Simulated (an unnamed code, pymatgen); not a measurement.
## MoH₂: calculated diffraction lines

Space group Fm-3m (no. 225), a = 4.3961 Å.

| site | atom | x | y | z |
| --- | --- | --- | --- | --- |
| 4a | Mo | 0 | 0 | 0 |
| 8c | H | 1/4 | 3/4 | 3/4 |

The structure is made up (other elements in a known structure type) and was relaxed with DFT (r2SCAN) in that symmetry; it need not be stable.

Give the powder pattern for X-rays of λ = 0.6199 Å, 2θ from 2° to 70° (lines of intensity 1 or more; no thermal factor).

| 2θ (°) | d (Å) | I | hkl |
| --- | --- | --- | --- |
| 14.029 | 2.5381 | 100.0 | 111 |
| 16.213 | 2.1980 | 48.0 | 200 |
| 23.006 | 1.5542 | 37.8 | 220 |
| 27.047 | 1.3255 | 44.9 | 311 |
| 28.274 | 1.2690 | 12.8 | 222 |
| 32.762 | 1.0990 | 6.2 | 400 |
| 35.797 | 1.0085 | 18.3 | 331 |
| 36.759 | 0.9830 | 16.5 | 420 |
| 40.413 | 0.8973 | 12.2 | 422 |
| 42.983 | 0.8460 | 13.0 | 511, 333 |
| 47.012 | 0.7771 | 3.6 | 440 |
| 49.306 | 0.7431 | 11.9 | 531 |
| 50.053 | 0.7327 | 7.0 | 442, 600 |
| 52.964 | 0.6951 | 4.7 | 620 |
| 55.076 | 0.6704 | 4.1 | 533 |
| 55.768 | 0.6627 | 3.9 | 622 |
| 58.481 | 0.6345 | 1.1 | 444 |
| 60.465 | 0.6156 | 5.9 | 711, 551 |
| 61.118 | 0.6096 | 2.8 | 640 |
| 63.689 | 0.5875 | 4.9 | 642 |
| 65.581 | 0.5723 | 6.7 | 731, 553 |

The strongest lines are 111 at 14.03°, 200 at 16.21° and 311 at 27.05°. Calculated with pymatgen: kinematic powder X-ray diffraction, neutral independent atoms without anomalous dispersion, Lorentz-polarisation factor of an unpolarised beam without monochromator.

Intensity goes as |F|² × multiplicity × Lorentz-polarisation factor, with F = Σ f exp(−B s²) × Σ exp 2πi(hx + ky + lz) over the elements, s = sin θ/λ (f in electrons):

| hkl | s (Å⁻¹) | Mo: f·T × phase sum | H: f·T × phase sum | abs F | m | LP | I |
| --- | --- | --- | --- | --- | --- | --- | --- |
| 111 | 0.197 | 33.37 × (4.00) | 0.49 × (0.00) | 133.5 | 8 | 131.1 | 100.0 |
| 400 | 0.455 | 23.11 × (4.00) | 0.09 × (8.00) | 93.2 | 6 | 22.4 | 6.2 |
| 440 | 0.643 | 18.51 × (4.00) | 0.04 × (8.00) | 74.4 | 12 | 10.0 | 3.6 |

For 111, |F| is 97 % of what all atoms in phase would give; for 440 it is 100 %.

Predict the lines for neutrons of λ = 2.41 Å, 10° to 90° (lines of intensity 0.1 or more), with isotropic B of 0.93 Å² (Mo) and 1.8 Å² (H).

```csv
2θ (°),d (Å),I,hkl
56.689,2.5381,40.6,111
66.489,2.1980,100.0,200
```

The strongest lines are 200 at 66.49° and 111 at 56.69°. Calculated with pymatgen: kinematic powder neutron diffraction, constant wavelength, bound coherent scattering lengths of natural elements, Lorentz factor 1/(sin² θ cos θ), nuclear scattering alone.

Scattering powers: Mo Z = 42, b = 6.715 fm and H Z = 1, b = -3.739 fm. H scatters neutrons with a negative length.

Natural hydrogen adds a large incoherent background, which is why such samples are usually deuterated.

Run times and hardware (MoH2), all on 4 threads of Arm Neoverse V2, shared host:

| program | run | level | atoms | k-mesh | cutoff | wall time |
| --- | --- | --- | --- | --- | --- | --- |
| pymatgen | X-ray powder pattern | – | – | – | – | 1.4 s |
| pymatgen | neutron powder pattern | – | – | – | – | 1.1 s |
| unnamed code | cell relaxation | r2SCAN | 3 | 10×10×10 | 500 eV | 2.5 s |

[Logs are printed without paths, hosts, clocks, repeated set-up lines and the standing remarks that a program may print on its own settings, such as how far it seeks lower states.]

[A formula made up here can match a known compound.]
